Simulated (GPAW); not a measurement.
Computed results, one entry a study. Some values are withheld and marked by numbers in brackets.

## Hf2NOS MXene monolayer in an electric field

The cell holds 5 atoms: 1 S, 2 Hf, 1 N and 1 O. Its edges and angles: a = 3.286 Å, b = 3.286 Å, c = 23.203 Å, α = 90.0°, β = 90.0°, γ = 120.0°. Vacuum lies along c.

| Quantity | Value |
| --- | --- |
| method | GPAW, PAW setups; slab in vacuum (and 2 further levels or steps) |
| program | GPAW 26.7.0 |
| settings of one run | mode pw, cutoff 500 eV, PBE, k mesh (12, 12), fermi-dirac smearing, smearing width 0.05 eV, nbands 160, dipole on, probe 6.8 Å, vac 9 Å |
| cost | 10 runs, 33 min in all on 1 thread of AMD EPYC 9R14 (Zen 4), shared host (the runs of this entry) |
| notes | The relaxation of atoms and cell ran in a fully periodic cell without the dipole layer, so the atoms of this polar layer felt a small spurious field. The cell holds an odd number of electrons, so without spin polarisation it must come out metallic and without a moment, whatever its true state. The layer’s cell and atoms come from the relaxation; spin-orbit coupling and temperature are left out. |
| work function, upper and lower face | 4.423 and 5.414 eV |
| dipole along the normal | 0.0509 e Å |
| induced dipole per field | [1] |
| out-of-plane polarisability per area, α/(ε0 A) | 6.58 Å |

Fill in the bracketed values.

[1] induced dipole per field (Hf2NOS MXene monolayer): 0.340 e Å per V/Å. The field induces 0.340 e Å per V/Å, a polarisable thickness α/(ε0 A) of 6.58 Å beside 5.20 Å between the outermost nuclei. A perfect conductor would give the distance between its two image planes; a dielectric of thickness t gives t(1 - 1/ε).

[Hosts, paths, dates, database ids (printed as entryN), source tags and the programs' standing remarks are cut or masked in the printed files.]
